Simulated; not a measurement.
Records of electronic-structure calculations.

```
! title: Gap series from W(110) / 4.75 Å vacuum / W(110)
! method: plane-wave DFT, LDA, PAW files; density and current solved under bias between two reservoirs (Landauer), atoms on ideal sites; PAW set soft_1
! program: unnamed code
! settings of one run: cutoff 420 eV, 7×7×1 k-mesh, Fermi-Dirac occupations, smearing width 0.1 eV, left face W(110), right face W(110), gap 4.75 A, plane to plane, PAW set soft 1
! cost: 3 runs, 15 min in all on 4 threads of Intel Xeon Platinum 8488C (Sapphire Rapids), shared host (the runs of this entry)
! notes: The program’s warnings: xc potential rough in thin density. That is far under a work function; overlap of the surface potentials can’t be assumed to explain it, and resonant states of the two faces may carry the current. Spin-orbit coupling is left out, which matters for W.
! I/V at 0.6 V, gap 3.25 Å: 0.2463 G0 per cell
! I/V at 0.6 V, gap 4.75 Å: 0.09320 G0 per cell
! I/V at 0.6 V, gap 6.5 Å: 0.01801 G0 per cell
! decay constant β over all gaps: 0.808 Å⁻¹
! decay constant β between the two widest gaps: 0.939 Å⁻¹
! apparent barrier ħ²β²/8m from the widest gaps: 0.840 eV
CELL_PARAMETERS angstrom
1.58240 -2.23785 0.00000
1.58240 2.23785 0.00000
0.00000 0.00000 63.50703
ATOMIC_POSITIONS crystal
W 0.00000 0.00000 0.11022
W 0.50000 0.50000 0.14546
W 0.00000 0.00000 0.18070
W 0.50000 0.50000 0.21594
W 0.00000 0.00000 0.25118
W 0.50000 0.50000 0.28641
W 0.00000 0.00000 0.32165
W 0.50000 0.50000 0.35689
W 0.00000 0.00000 0.39213
W 0.50000 0.50000 0.42736
W 0.00000 0.00000 0.46260
W 0.00000 0.00000 0.53740
W 0.50000 0.50000 0.57264
W 0.00000 0.00000 0.60787
W 0.50000 0.50000 0.64311
W 0.00000 0.00000 0.67835
W 0.50000 0.50000 0.71359
W 0.00000 0.00000 0.74882
W 0.50000 0.50000 0.78406
W 0.00000 0.00000 0.81930
W 0.50000 0.50000 0.85454
W 0.00000 0.00000 0.88978
```

[Logs are printed without paths, hosts, clocks, repeated set-up lines and the standing remarks that a program may print on its own settings, such as how far it seeks lower states.]

[Hosts, paths, dates, database ids (printed as entryN), source tags and the programs' standing remarks are cut or masked in the printed files.]
